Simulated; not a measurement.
# ZrB2/SiC/HfB2: conductance for both polarities, part 4 of 6

Both polarities of the barrier in ZrB2/SiC/HfB2, relaxed and compared. The lower electrode is ZrB2 AlB2(0001), the upper one HfB2 AlB2(0001); the barrier is SiC wurtzite(0001) (whole bilayers). In the first transport cell, after relaxation, the nearest pair of electrode and barrier is Zr–C at 2.22 Å, along the normal, at the lower face and Hf–Si at 2.89 Å, along the normal, at the upper one. All share a net of side 3.09 Å, which strains the lower electrode by -2.8 %, the upper one by -1.9 % and the barrier by +0.0 %, against typed lattice constants near PBE's. The first steps treat the bulk electrodes alone.

PBE DFT, plane waves, PAW files (the session's first sound run).

So far, transmission at the Fermi level (a spin, zone mean): step 5 (T(E) of the junction, polarity C face on the lower …) 8.6e-4. Also channels of the lower lead: step 5 0.340.

## (6) Conductance, polarity C face on the lower electrode, gap between the electrodes 13.36 Å

Level of this step: PBE DFT, plane waves, PAW files; ballistic transmission by layer matching between semi-infinite leads.

The conductance needs T(E) within ten thermal energies of the Fermi level, on steps under 1.5 kT, and a finer mesh (30×30), since the current can rest on few wavevectors.

Input file input.yaml:

```yaml
crystal:
  lattice:
    - [3.09, 0.0, 0.0]
    - [-1.545, 2.6760184977, 0.0]
    - [0.0, 0.0, 77.1339725201]
  atoms:
    - { symbol: Zr, position: [0.0, 0.0, 0.0907511926] }
    - { symbol: B, position: [0.33333333, 0.66666667, 0.114048575] }
    - { symbol: B, position: [0.66666667, 0.33333333, 0.114048575] }
    - { symbol: Zr, position: [0.0, 0.0, 0.1373459573] }
    - { symbol: B, position: [0.33333333, 0.66666667, 0.1606433397] }
    - { symbol: B, position: [0.66666667, 0.33333333, 0.1606433397] }
    - { symbol: Zr, position: [0.0, 0.0, 0.183940722] }
    - { symbol: B, position: [0.33333333, 0.66666667, 0.2072381044] }
    - { symbol: B, position: [0.66666667, 0.33333333, 0.2072381044] }
    - { symbol: Zr, position: [0.0, 0.0, 0.2305354867] }
    - { symbol: B, position: [0.33333333, 0.66666667, 0.253832869] }
    - { symbol: B, position: [0.66666667, 0.33333333, 0.253832869] }
    - { symbol: Zr, position: [0.0, 0.0, 0.2771302514] }
    - { symbol: B, position: [0.33333333, 0.66666667, 0.3004276337] }
    - { symbol: B, position: [0.66666667, 0.33333333, 0.3004276337] }
    - { symbol: Zr, position: [0.0, 0.0, 0.3237250161] }
    - { symbol: B, position: [0.33333333, 0.66666667, 0.3470223984] }
    - { symbol: B, position: [0.66666667, 0.33333333, 0.3470223984] }
    - { symbol: Zr, position: [0.0, 0.0, 0.3703197807] }
    - { symbol: B, position: [0.33333333, 0.66666667, 0.3936171631] }
    - { symbol: B, position: [0.66666667, 0.33333333, 0.3936171631] }
    - { symbol: Zr, position: [0.0, 0.0, 0.4168105246] }
    - { symbol: C, position: [0.0, 0.0, 0.445616004] }
    - { symbol: Si, position: [0.33333333, 0.66666667, 0.453281075] }
    - { symbol: C, position: [0.33333333, 0.66666667, 0.4783086207] }
    - { symbol: Si, position: [0.0, 0.0, 0.4863078096] }
    - { symbol: C, position: [0.0, 0.0, 0.5111533129] }
    - { symbol: Si, position: [0.33333333, 0.66666667, 0.519269345] }
    - { symbol: C, position: [0.33333333, 0.66666667, 0.544084682] }
    - { symbol: Si, position: [0.0, 0.0, 0.5525131488] }
    - { symbol: Hf, position: [0.0, 0.0, 0.589951362] }
    - { symbol: B, position: [0.33333333, 0.66666667, 0.6125546599] }
    - { symbol: B, position: [0.66666667, 0.33333333, 0.6125546599] }
    - { symbol: Hf, position: [0.0, 0.0, 0.6353772866] }
    - { symbol: B, position: [0.33333333, 0.66666667, 0.6581999133] }
    - { symbol: B, position: [0.66666667, 0.33333333, 0.6581999133] }
    - { symbol: Hf, position: [0.0, 0.0, 0.6810225401] }
    - { symbol: B, position: [0.33333333, 0.66666667, 0.7038451668] }
    - { symbol: B, position: [0.66666667, 0.33333333, 0.7038451668] }
    - { symbol: Hf, position: [0.0, 0.0, 0.7266677935] }
    - { symbol: B, position: [0.33333333, 0.66666667, 0.7494904202] }
    - { symbol: B, position: [0.66666667, 0.33333333, 0.7494904202] }
    - { symbol: Hf, position: [0.0, 0.0, 0.772313047] }
    - { symbol: B, position: [0.33333333, 0.66666667, 0.7951356737] }
    - { symbol: B, position: [0.66666667, 0.33333333, 0.7951356737] }
    - { symbol: Hf, position: [0.0, 0.0, 0.8179583004] }
    - { symbol: B, position: [0.33333333, 0.66666667, 0.8407809272] }
    - { symbol: B, position: [0.66666667, 0.33333333, 0.8407809272] }
    - { symbol: Hf, position: [0.0, 0.0, 0.8636035539] }
    - { symbol: B, position: [0.33333333, 0.66666667, 0.8864261806] }
    - { symbol: B, position: [0.66666667, 0.33333333, 0.8864261806] }
    - { symbol: Hf, position: [0.0, 0.0, 0.9092488074] }
kpoints:
  mp_grid: { grid: [12, 12, 1] }
scf:
  occupations: { method: fermi_dirac, width: 0.1 }
  max_iter: 150
hamiltonian:
  xc: pbe
output:
  transmission:
    kmesh: [30, 30]
    e_range: [-0.26, 0.27]
    de: 0.0375
    leads: [[9, 12], [40, 43]]
```

The run is started by

```sh
> dft run input.yaml --threads 4 --pin off --max-ram 10240MiB --backend cpu --events-out ev --progress --plain --runs-dir out
```

Numbers of over 12 decimals in the logs are rounded to 6 here.

What it wrote:

```text
[...]
Crystal: 52 atoms, lattice volume = 637.813 Å³
Basis set: ecut = 420 eV, 12389 PW (Γ)
Bands: 262, of which v1, the nominal top of the filled ones, is band 210 counted from 1 (209 counted from 0)
Symmetry: 6 space group operations
[...]
k-points: 19 of 144 (time reversal used)
[...]
SCF iter   1: F=—  HF=-167194.285289 eV  |F-HF|=—  |Δ(HF+E_count)|=         —  Δρ=8.53e-3  dr2=1.14e2  ethr=1.77e-3  ⟨swp⟩=7.3  Hψ=22841  notcnv=0  defer=294
[...]
SCF iter  12: F=-167193.731764 eV  HF=-167193.731764 eV  |F-HF|=2.95e-8  |Δ(HF+E_count)|=   2.12e-8  Δρ=1.11e-6  dr2=4.19e-8  ethr=2.38e-11  ⟨swp⟩=20.6  Hψ=20628  notcnv=0
SCF 1 converged in 12 iterations: F = -167193.731764 eV  dr2 = 4.19e-8
[...]
transmission: 596 of 5915 steps passed
transmission: 1184 of 5915 steps passed
[...]
transmission: 5915 of 5915 steps passed
SCF converged after 12 iterations
Free energy (F): -167193.731764 eV
[...]
Internal energy: -167193.437541 eV  (E = F + TS)
E sigma→0 (E₀):  -167193.584652 eV
Entropy (-TS):   -0.294222 eV (-5.658 meV/atom)
Fermi energy:    13.800369 eV
[...]
--- Band table (eV; the first three rows and the last of 19) ---
  k-point 0: bands = [... 206 lower, 14.5179, 14.5179, 14.6014, 14.6595, 14.6953, 14.6953, 14.7043, 14.7043, ... 48 higher]
  k-point 1: bands = [... 206 lower, 14.1925, 14.1976, 14.2643, 14.3650, 14.4265, 14.5605, 14.6768, 14.8540, ... 48 higher]
  k-point 2: bands = [... 206 lower, 13.2373, 13.2528, 13.4930, 13.5376, 13.6579, 14.2267, 14.5251, 14.6387, ... 48 higher]
  k-point 18: bands = [... 206 lower, 13.5023, 13.6784, 13.8847, 13.8847, 13.9402, 13.9808, 13.9808, 14.0464, ... 48 higher]
--- Transmission ---
  basis      : 73 plane waves across, 65 finite elements along
  points     : 91, standing for a mesh of 30 x 30
  filling    : by the input's occupations and mesh, since the crystals that have channels conduct as metals do. If one of these is a semiconductor, that mesh has misplaced its level
[...]
filled         : 48.7 meV under the level at which it is neutral
    channels       : 3.211111e-1 a spin
    conductance    : 3.0331e14 S/m² at 300 K; may be off by some 0.0 % by where its bands' edges are placed, 21.8 % from the k-mesh, 3.3 % from the distance to neutral
    slowest decay  : 0.0256 /Å at (0.1000, 0.0667)
[...]
filled         : 66.8 meV under the level at which it is neutral
    channels       : 3.677778e-1 a spin
[...]
slowest decay  : 0.0415 /Å at (0.1333, 0.1000)
  junction   : crystal 0 to crystal 1, 19.78 to 57.99 Å
    transmission   : 1.670104e-3 a spin
    conductance    : 1.6872e12 S/m² at 300 K (4.1278e12 on every other point, 1.7080e12 on every other energy)
    error estimate : 1.2 % from the energy spacing and 0.0 % from band edges of the leads and from resonances (wavevectors taken as independent; lower de), 108.9 % from the k-mesh, 100.7 % from the steps of its leads' Hamiltonians or their offsets (lay more layers), 30.5 % from the distance to neutral
    resistance     : 5.8952e-1 Ω µm² beyond half of each lead's own
```

Wall time 5.7 min (4 threads of Arm Neoverse V1, shared host); peak memory 4.7 GiB; 22 min of CPU time.

This step gave:

```
transmission at the Fermi level (a spin, zone mean) : 0.001670
channels of the lower lead                          : 0.3211
channels of the upper lead                          : 0.3678
ballistic conductance of the lower lead             : 3.03e14 S/m²
ballistic conductance of the upper lead             : 3.25e14 S/m²
junction conductance                                : 1.69e12 S/m²
error estimates by source, in the log's order       : 1.2, 0, 108.9, 100.7, 30.5 %
resistance-area product beyond the leads            : 0.5895 Ω um²
```

One spin. The transmission, zone mean by energy, zero at the Fermi level:

| energy (eV) | transmission, zone mean |
| --- | --- |
| -0.260 | 0.0150 |
| -0.223 | 0.00757 |
| -0.185 | 0.00444 |
| -0.147 | 0.00281 |
| -0.110 | 0.00193 |
| -0.072 | 0.00154 |
| -0.035 | 0.00170 |
| 0.003 | 0.00167 |
| 0.040 | 0.00188 |
| 0.077 | 0.00247 |
| 0.115 | 0.00333 |
| 0.152 | 0.00322 |
| 0.190 | 0.00340 |
| 0.228 | 0.00370 |
| 0.265 | 0.00487 |

One spin. Table of open channels, zone mean by energy, zero at the Fermi level:

| energy (eV) | lower lead | upper lead |
| --- | --- | --- |
| -0.260 | 0.201 | 0.188 |
| -0.223 | 0.208 | 0.194 |
| -0.185 | 0.228 | 0.214 |
| -0.147 | 0.228 | 0.214 |
| -0.110 | 0.228 | 0.268 |
| -0.072 | 0.301 | 0.314 |
| -0.035 | 0.341 | 0.328 |
| 0.003 | 0.321 | 0.368 |
| 0.040 | 0.321 | 0.348 |
| 0.077 | 0.321 | 0.361 |
| 0.115 | 0.348 | 0.361 |
| 0.152 | 0.348 | 0.408 |
| 0.190 | 0.381 | 0.408 |
| 0.228 | 0.434 | 0.408 |
| 0.265 | 0.448 | 0.468 |

Transmission over k1 and k2. At 0.0025 eV from the Fermi level; zeros and values more than six decades under the largest are shown at that floor.

log10 of the mean of each cell; the least values stand at a floor. Values, 12 rows by 16 columns:
```
-7.2 -7.2 -7.2 -2.1 -1.9 -2.0 -7.2 -7.2 -7.2 -7.2 -5.0 -4.3 -7.2 -4.4 -4.8 -5.3
-4.4 -7.2 -7.2 -7.2 -3.1 -2.7 -7.2 -7.2 -7.2 -7.2 -4.5 -4.2 -7.2 -7.2 -5.4 -4.3
-1.9 -2.8 -7.2 -7.2 -7.2 -2.7 -2.6 -7.2 -7.2 -7.2 -3.5 -1.8 -7.2 -7.2 -7.2 -7.2
-1.9 -2.4 -2.7 -2.9 -7.2 -7.2 -2.6 -7.2 -7.2 -7.2 -2.8 -2.4 -1.8 -3.1 -4.7 -4.3
-7.2 -7.2 -7.2 -2.6 -2.7 -2.6 -2.2 -2.1 -2.4 -2.5 -2.5 -3.3 -7.2 -7.2 -5.9 -5.6
-7.2 -7.2 -7.2 -7.2 -7.2 -3.2 -2.2 -2.4 -2.5 -2.2 -3.2 -7.2 -7.2 -7.2 -7.2 -7.2
-7.2 -7.2 -7.2 -7.2 -7.2 -7.2 -2.5 -2.2 -2.4 -2.2 -2.3 -2.9 -7.2 -7.2 -7.2 -7.2
-4.4 -4.9 -4.5 -3.3 -3.7 -2.6 -2.4 -3.2 -2.6 -2.3 -2.9 -2.9 -2.5 -2.7 -3.4 -3.3
-3.2 -4.8 -4.5 -2.1 -2.0 -2.2 -7.2 -7.2 -7.2 -2.7 -2.8 -7.2 -7.2 -3.9 -2.5 -1.7
-3.2 -5.4 -7.2 -7.2 -2.6 -2.3 -7.2 -7.2 -7.2 -7.2 -2.5 -3.2 -7.2 -7.2 -7.2 -2.1
-5.7 -4.7 -5.2 -7.2 -5.2 -4.7 -5.9 -7.2 -7.2 -7.2 -3.5 -2.4 -7.2 -7.2 -7.2 -7.2
-7.2 -5.4 -4.3 -3.2 -3.7 -3.4 -5.9 -7.2 -7.2 -7.2 -3.5 -1.8 -1.8 -3.2 -7.2 -7.2
```
Columns: k1 (b1) from -0.5 to 0.467; rows upwards: k2 (b2) from -0.5 to 0.467.

G = 1.7e12 S/m² (1/G = 0.593 Ω µm²). The largest error estimate is 109 %, from the mesh across the current. In the worse lead the potential repeats within 61 meV, which the program flags as too much for a lead, so G carries that doubt. By hand, Landauer's formula with T at one energy: G = (e²/h) ΣT / A = 3.874e-5 S × 0.00334 / 8.269 Å² = 1.6e12 S/m², with T summed over both spins. The printed value averages T over the Fermi window and is 1.1 times this.

## (7) Relaxing the interfaces, box 39.8 Å, polarity Si face on the lower electrode

This step: PBE DFT, plane waves, PAW files.

System of this step: ZrB2/SiC/HfB2. The cell holds 20 atoms: 8 B, 2 Zr, 4 Si, 4 C and 2 Hf. Its edges and angles: a = 3.090 Å, b = 3.090 Å, c = 39.823 Å, α = 90.0°, β = 90.0°, γ = 120.0°. Vacuum lies along c.

The new interface needs a relaxation of its own, since bond lengths at the faces set the dipole and the overlap. A short slab in vacuum serves: only the barrier and the layers next to it are taken over, and later cells can add or drop layers in the barrier's middle. The dipole correction removes the field that unlike faces would set up across the vacuum.

Input file input.yaml:

```yaml
crystal:
  lattice:
    - [3.09, 0.0, 0.0]
    - [-1.545, 2.6760184977, 0.0]
    - [0.0, 0.0, 39.8229050655]
  atoms:
    - { symbol: B, position: [0.33333333, 0.66666667, 0.2008894124] }
    - { symbol: B, position: [0.66666667, 0.33333333, 0.2008894124] }
    - { symbol: Zr, position: [0.0, 0.0, 0.2463447877] }
    - { symbol: B, position: [0.33333333, 0.66666667, 0.291800163] }
    - { symbol: B, position: [0.66666667, 0.33333333, 0.291800163] }
    - { symbol: Zr, position: [0.0, 0.0, 0.3372555383] }
    - { symbol: Si, position: [0.33333333, 0.66666667, 0.3949861277] }
    - { symbol: C, position: [0.66666667, 0.33333333, 0.4106457085] }
    - { symbol: Si, position: [0.66666667, 0.33333333, 0.4586429603] }
    - { symbol: C, position: [0.33333333, 0.66666667, 0.4743025411] }
    - { symbol: Si, position: [0.33333333, 0.66666667, 0.5222997928] }
    - { symbol: C, position: [0.66666667, 0.33333333, 0.5379593736] }
    - { symbol: Si, position: [0.66666667, 0.33333333, 0.5859566254] }
    - { symbol: C, position: [0.33333333, 0.66666667, 0.6016162062] }
    - { symbol: Hf, position: [0.33333333, 0.66666667, 0.6659008182] }
    - { symbol: B, position: [0.66666667, 0.33333333, 0.7103040746] }
    - { symbol: B, position: [0.0, 0.0, 0.7103040746] }
    - { symbol: Hf, position: [0.33333333, 0.66666667, 0.7547073311] }
    - { symbol: B, position: [0.66666667, 0.33333333, 0.7991105876] }
    - { symbol: B, position: [0.0, 0.0, 0.7991105876] }
kpoints:
  mp_grid: { grid: [8, 8, 1] }
scf:
  occupations: { method: fermi_dirac, width: 0.1 }
  max_iter: 150
hamiltonian:
  xc: pbe
efield:
  axis: 3
  dipole_correction: true
relax:
  f_tol: 0.04
  max_steps: 90
output:
  forces: true
```

What it wrote:

```text
[...]
Crystal: 20 atoms, lattice volume = 329.292 Å³
Basis set: ecut = 420 eV, 6397 PW (Γ), exchange–correlation on 48×48×540 points (8 copies of the dense FFT grid, shifted against one another)
Bands: 86, of which v1, the nominal top of the filled ones, is band 66 counted from 1 (65 counted from 0)
Symmetry: 6 space group operations
[...]
k-points: 10 of 64 (time reversal used)
[...]
SCF iter   1: F=—  HF=-44610.553584 eV  |F-HF|=—  |Δ(HF+E_count)|=         —  Δρ=1.09e-2  dr2=3.59e1  ethr=1.77e-3  p=-0.024 e·Å  D=-1.29e-2 V/Å  ΔV_dip=0.51 eV  dr2_dipole=3.36e1  V_vac-E_F(+/−)=6.34/5.83 eV  ⟨swp⟩=7.9  Hψ=4305  notcnv=0  defer=47
[...]
SCF iter   8: F=-44610.158318 eV  HF=-44610.158376 eV  |F-HF|=5.83e-5  |Δ(HF+E_count)|=   2.92e-6  Δρ=2.34e-5  dr2=3.34e-5  ethr=3.03e-8  p=-0.003 e·Å  D=-1.59e-3 V/Å  ΔV_dip=0.06 eV  dr2_dipole=2.71e-5  V_vac-E_F(+/−)=6.26/6.20 eV  ⟨swp⟩=3.9  Hψ=3520  notcnv=0
SCF 1 converged in 8 iterations: F = -44610.158318 eV  dr2 = 3.34e-5
[...]
relax step   1: F+E_penalty+E_count = -44610.15831771 eV  Δ(F+E_penalty+E_count) = +0.000e0 eV  max|allowed force component| = 1.689e0 eV/Å  Δτ_max = 0.0000 Å  (8 SCF iters, dr2 threshold 4.00e-5 eV, accepted)
[...]
SCF iter   1: F=—  HF=-44611.112863 eV  |F-HF|=—  |Δ(HF+E_count)|=         —  Δρ=1.58e-2  dr2=7.68e0  ethr=3.10e-3  p=-0.003 e·Å  D=-1.59e-3 V/Å  ΔV_dip=0.06 eV  dr2_dipole=7.71e0  V_vac-E_F(+/−)=6.29/6.23 eV  ⟨swp⟩=4.6  Hψ=2436  notcnv=0  defer=58
[...]
SCF iter   8: F=-44610.718112 eV  HF=-44610.718174 eV  |F-HF|=6.15e-5  |Δ(HF+E_count)|=   4.45e-6  Δρ=5.20e-5  dr2=6.58e-5  ethr=7.58e-8  p=-0.000 e·Å  D=-1.49e-4 V/Å  ΔV_dip=0.01 eV  dr2_dipole=1.67e-6  V_vac-E_F(+/−)=6.09/6.09 eV  ⟨swp⟩=3.9  Hψ=3444  notcnv=0
SCF 2 converged in 8 iterations: F = -44610.718112 eV  dr2 = 6.58e-5
relax step   2: F+E_penalty+E_count = -44610.71811218 eV  Δ(F+E_penalty+E_count) = -5.598e-1 eV  max|allowed force component| = 9.834e-1 eV/Å  Δτ_max = 0.1949 Å  (8 SCF iters, dr2 threshold 1.00e-4 eV, accepted)
SCF iter   1: F=—  HF=-44611.155403 eV  |F-HF|=—  |Δ(HF+E_count)|=         —  Δρ=1.43e-2  dr2=4.45e0  ethr=3.10e-3  p=-0.000 e·Å  D=-1.49e-4 V/Å  ΔV_dip=0.01 eV  dr2_dipole=3.00e-3  V_vac-E_F(+/−)=6.06/6.05 eV  ⟨swp⟩=4.6  Hψ=2589  notcnv=0  defer=52
[...]
SCF iter   8: F=-44610.858686 eV  HF=-44610.858702 eV  |F-HF|=1.61e-5  |Δ(HF+E_count)|=   3.79e-5  Δρ=2.94e-5  dr2=1.59e-5  ethr=4.58e-8  p=-0.001 e·Å  D=-7.48e-4 V/Å  ΔV_dip=0.03 eV  dr2_dipole=3.97e-6  V_vac-E_F(+/−)=6.07/6.04 eV  ⟨swp⟩=4.2  Hψ=3629  notcnv=0
SCF 3 converged in 8 iterations: F = -44610.858686 eV  dr2 = 1.59e-5
relax step   3: F+E_penalty+E_count = -44610.85868604 eV  Δ(F+E_penalty+E_count) = -1.406e-1 eV  max|allowed force component| = 3.018e-1 eV/Å  Δτ_max = 0.1929 Å  (8 SCF iters, dr2 threshold 6.04e-5 eV, accepted)
[...]
relax step   4: F+E_penalty+E_count = -44610.86638470 eV  Δ(F+E_penalty+E_count) = -7.699e-3 eV  max|allowed force component| = 2.032e-1 eV/Å  Δτ_max = 0.0420 Å  (7 SCF iters, dr2 threshold 8.58e-6 eV, accepted)
[...]
relax step   5: F+E_penalty+E_count = -44610.86794015 eV  Δ(F+E_penalty+E_count) = -1.555e-3 eV  max|allowed force component| = 4.117e-2 eV/Å  Δτ_max = 0.0166 Å  (7 SCF iters, dr2 threshold 3.89e-6 eV, accepted)
SCF iter   1: F=—  HF=-44610.868280 eV  |F-HF|=—  |Δ(HF+E_count)|=         —  Δρ=3.81e-4  dr2=4.54e-3  ethr=3.72e-5  p=-0.001 e·Å  D=-6.10e-4 V/Å  ΔV_dip=0.02 eV  dr2_dipole=1.67e-3  V_vac-E_F(+/−)=6.05/6.02 eV  ⟨swp⟩=1.7  Hψ=1146  notcnv=0  defer=74
[...]
SCF iter   7: F=-44610.868128 eV  HF=-44610.868128 eV  |F-HF|=5.69e-8  |Δ(HF+E_count)|=   7.20e-8  Δρ=2.28e-6  dr2=7.53e-8  ethr=7.58e-11  p=-0.001 e·Å  D=-6.33e-4 V/Å  ΔV_dip=0.03 eV  dr2_dipole=3.39e-8  V_vac-E_F(+/−)=6.04/6.02 eV  ⟨swp⟩=5.0  Hψ=3247  notcnv=0
SCF 6 converged in 7 iterations: F = -44610.868128 eV  dr2 = 7.53e-8
relax step   6: F+E_penalty+E_count = -44610.86812814 eV  Δ(F+E_penalty+E_count) = -1.880e-4 eV  max|allowed force component| = 1.115e-2 eV/Å  Δτ_max = 0.0051 Å  (7 SCF iters, accepted)
SCF converged after 7 iterations
Free energy (F): -44610.868128 eV
[...]
Internal energy: -44610.639486 eV  (E = F + TS)
E sigma→0 (E₀):  -44610.753807 eV
Entropy (-TS):   -0.228642 eV (-11.432 meV/atom)
Fermi energy:    6.707401 eV
Dipole field:    D = -0.000440 V/Å  (p = -0.000800 e·Å, saw-weighted, corrected)
Work function:   Φ+ = 6.0408 eV   Φ− = 6.0233 eV
[...]
--- Forces (eV/Å), atoms counted from 1 ---
  atom   1  B      0.00000000    -0.00000000    -0.00106090
  atom   2  B      0.00000000     0.00000000    -0.00128966
  atom   3  Zr     0.00000000     0.00000000    -0.00050270
  atom   4  B     -0.00000000    -0.00000000     0.00027792
  atom   5  B      0.00000000     0.00000000     0.00073701
  atom   6  Zr     0.00000000     0.00000000    -0.00739089
  atom   7  Si     0.00000000    -0.00000000    -0.00125479
  atom   8  C     -0.00000000    -0.00000000     0.00841408
  atom   9  Si     0.00000000     0.00000000    -0.00452272
  atom  10  C      0.00000000    -0.00000000     0.01113956
  atom  11  Si     0.00000000    -0.00000000    -0.00935693
  atom  12  C     -0.00000000     0.00000000     0.01033350
  atom  13  Si     0.00000000     0.00000000    -0.00843846
  atom  14  C      0.00000000    -0.00000000     0.00519457
  atom  15  Hf     0.00000000    -0.00000000    -0.00292179
  atom  16  B      0.00000000    -0.00000000     0.00061631
  atom  17  B      0.00000000     0.00000000    -0.00040915
  atom  18  Hf    -0.00000000    -0.00000000     0.00007846
  atom  19  B     -0.00000000    -0.00000000     0.00014313
  atom  20  B      0.00000000     0.00000000     0.00009929
  max |Σ_I F_I| component: 1.14e-4 eV/Å
--- Relaxed structure (6 steps of the walk, 6 accepted, 0 SCFs on fresh bases) ---
  F+E_penalty+E_count = -44610.86812814 eV   max|allowed force component| = 1.115e-2 eV/Å
  atoms:
    - { symbol: B, position: [0.333333, 0.666667, 0.203133] }
    - { symbol: B, position: [0.666667, 0.333333, 0.203132] }
    - { symbol: Zr, position: [0, 0, 0.245746] }
    - { symbol: B, position: [0.333333, 0.666667, 0.291305] }
    - { symbol: B, position: [0.666667, 0.333333, 0.291509] }
    - { symbol: Zr, position: [0, 0, 0.334964] }
    - { symbol: Si, position: [0.333333, 0.666667, 0.398000] }
    - { symbol: C, position: [0.666667, 0.333333, 0.414831] }
    - { symbol: Si, position: [0.666667, 0.333333, 0.463125] }
    - { symbol: C, position: [0.333333, 0.666667, 0.478575] }
    - { symbol: Si, position: [0.333333, 0.666667, 0.526852] }
    - { symbol: C, position: [0.666667, 0.333333, 0.542185] }
    - { symbol: Si, position: [0.666667, 0.333333, 0.590741] }
    - { symbol: C, position: [0.333333, 0.666667, 0.605474] }
    - { symbol: Hf, position: [0.333333, 0.666667, 0.660740] }
    - { symbol: B, position: [0.666667, 0.333333, 0.705322] }
    - { symbol: B, position: [0, 0, 0.705321] }
    - { symbol: Hf, position: [0.333333, 0.666667, 0.750344] }
    - { symbol: B, position: [0.666667, 0.333333, 0.791764] }
    - { symbol: B, position: [0, 0, 0.791762] }
```

The job ended after 41 s (4 threads; peak memory 1 GiB).

Step by step:

| step | energy less that of the first step (eV) | largest force component (eV/Å) |
| --- | --- | --- |
| 1 | 0.0000 | 1.6890 |
| 2 | -0.5598 | 0.9834 |
| 3 | -0.7004 | 0.3018 |
| 4 | -0.7081 | 0.2032 |
| 5 | -0.7096 | 0.0412 |
| 6 | -0.7098 | 0.0111 |

The run keeps the 6 symmetry operations that it works with, so distortions that break them were not tested.

The atoms that moved most (Å):

| atom | dx | dy | dz | length |
| --- | --- | --- | --- | --- |
| B20 | 0.000 | 0.000 | -0.293 | 0.293 |
| B19 | 0.000 | 0.000 | -0.293 | 0.293 |
| Hf15 | 0.000 | 0.000 | -0.205 | 0.205 |
| B17 | 0.000 | 0.000 | -0.198 | 0.198 |
| B16 | 0.000 | 0.000 | -0.198 | 0.198 |
| Si13 | 0.000 | 0.000 | 0.191 | 0.191 |
| Si11 | 0.000 | 0.000 | 0.181 | 0.181 |
| Si9 | 0.000 | 0.000 | 0.178 | 0.178 |

This step gave:

```yaml
free_energy: -44610.8681 eV
fermi_energy: 6.707 eV
work_function_upper_face: 6.041 eV
work_function_lower_face: 6.023 eV
dipole_moment: -8.00e-4 e·Å
dipole_field: -4.40e-4 V/Å
```

The largest force component on a free atom ends at 0.011 eV/Å. The work functions of the outer faces are 6.02 and 6.04 eV.

(Continued in part 5 of 6.)

[Logs are printed without paths, hosts, clocks, repeated set-up lines and the standing remarks that a program may print on its own settings, such as how far it seeks lower states.]

[Hosts, paths, dates, database ids (printed as entryN), source tags and the programs' standing remarks are cut or masked in the printed files.]
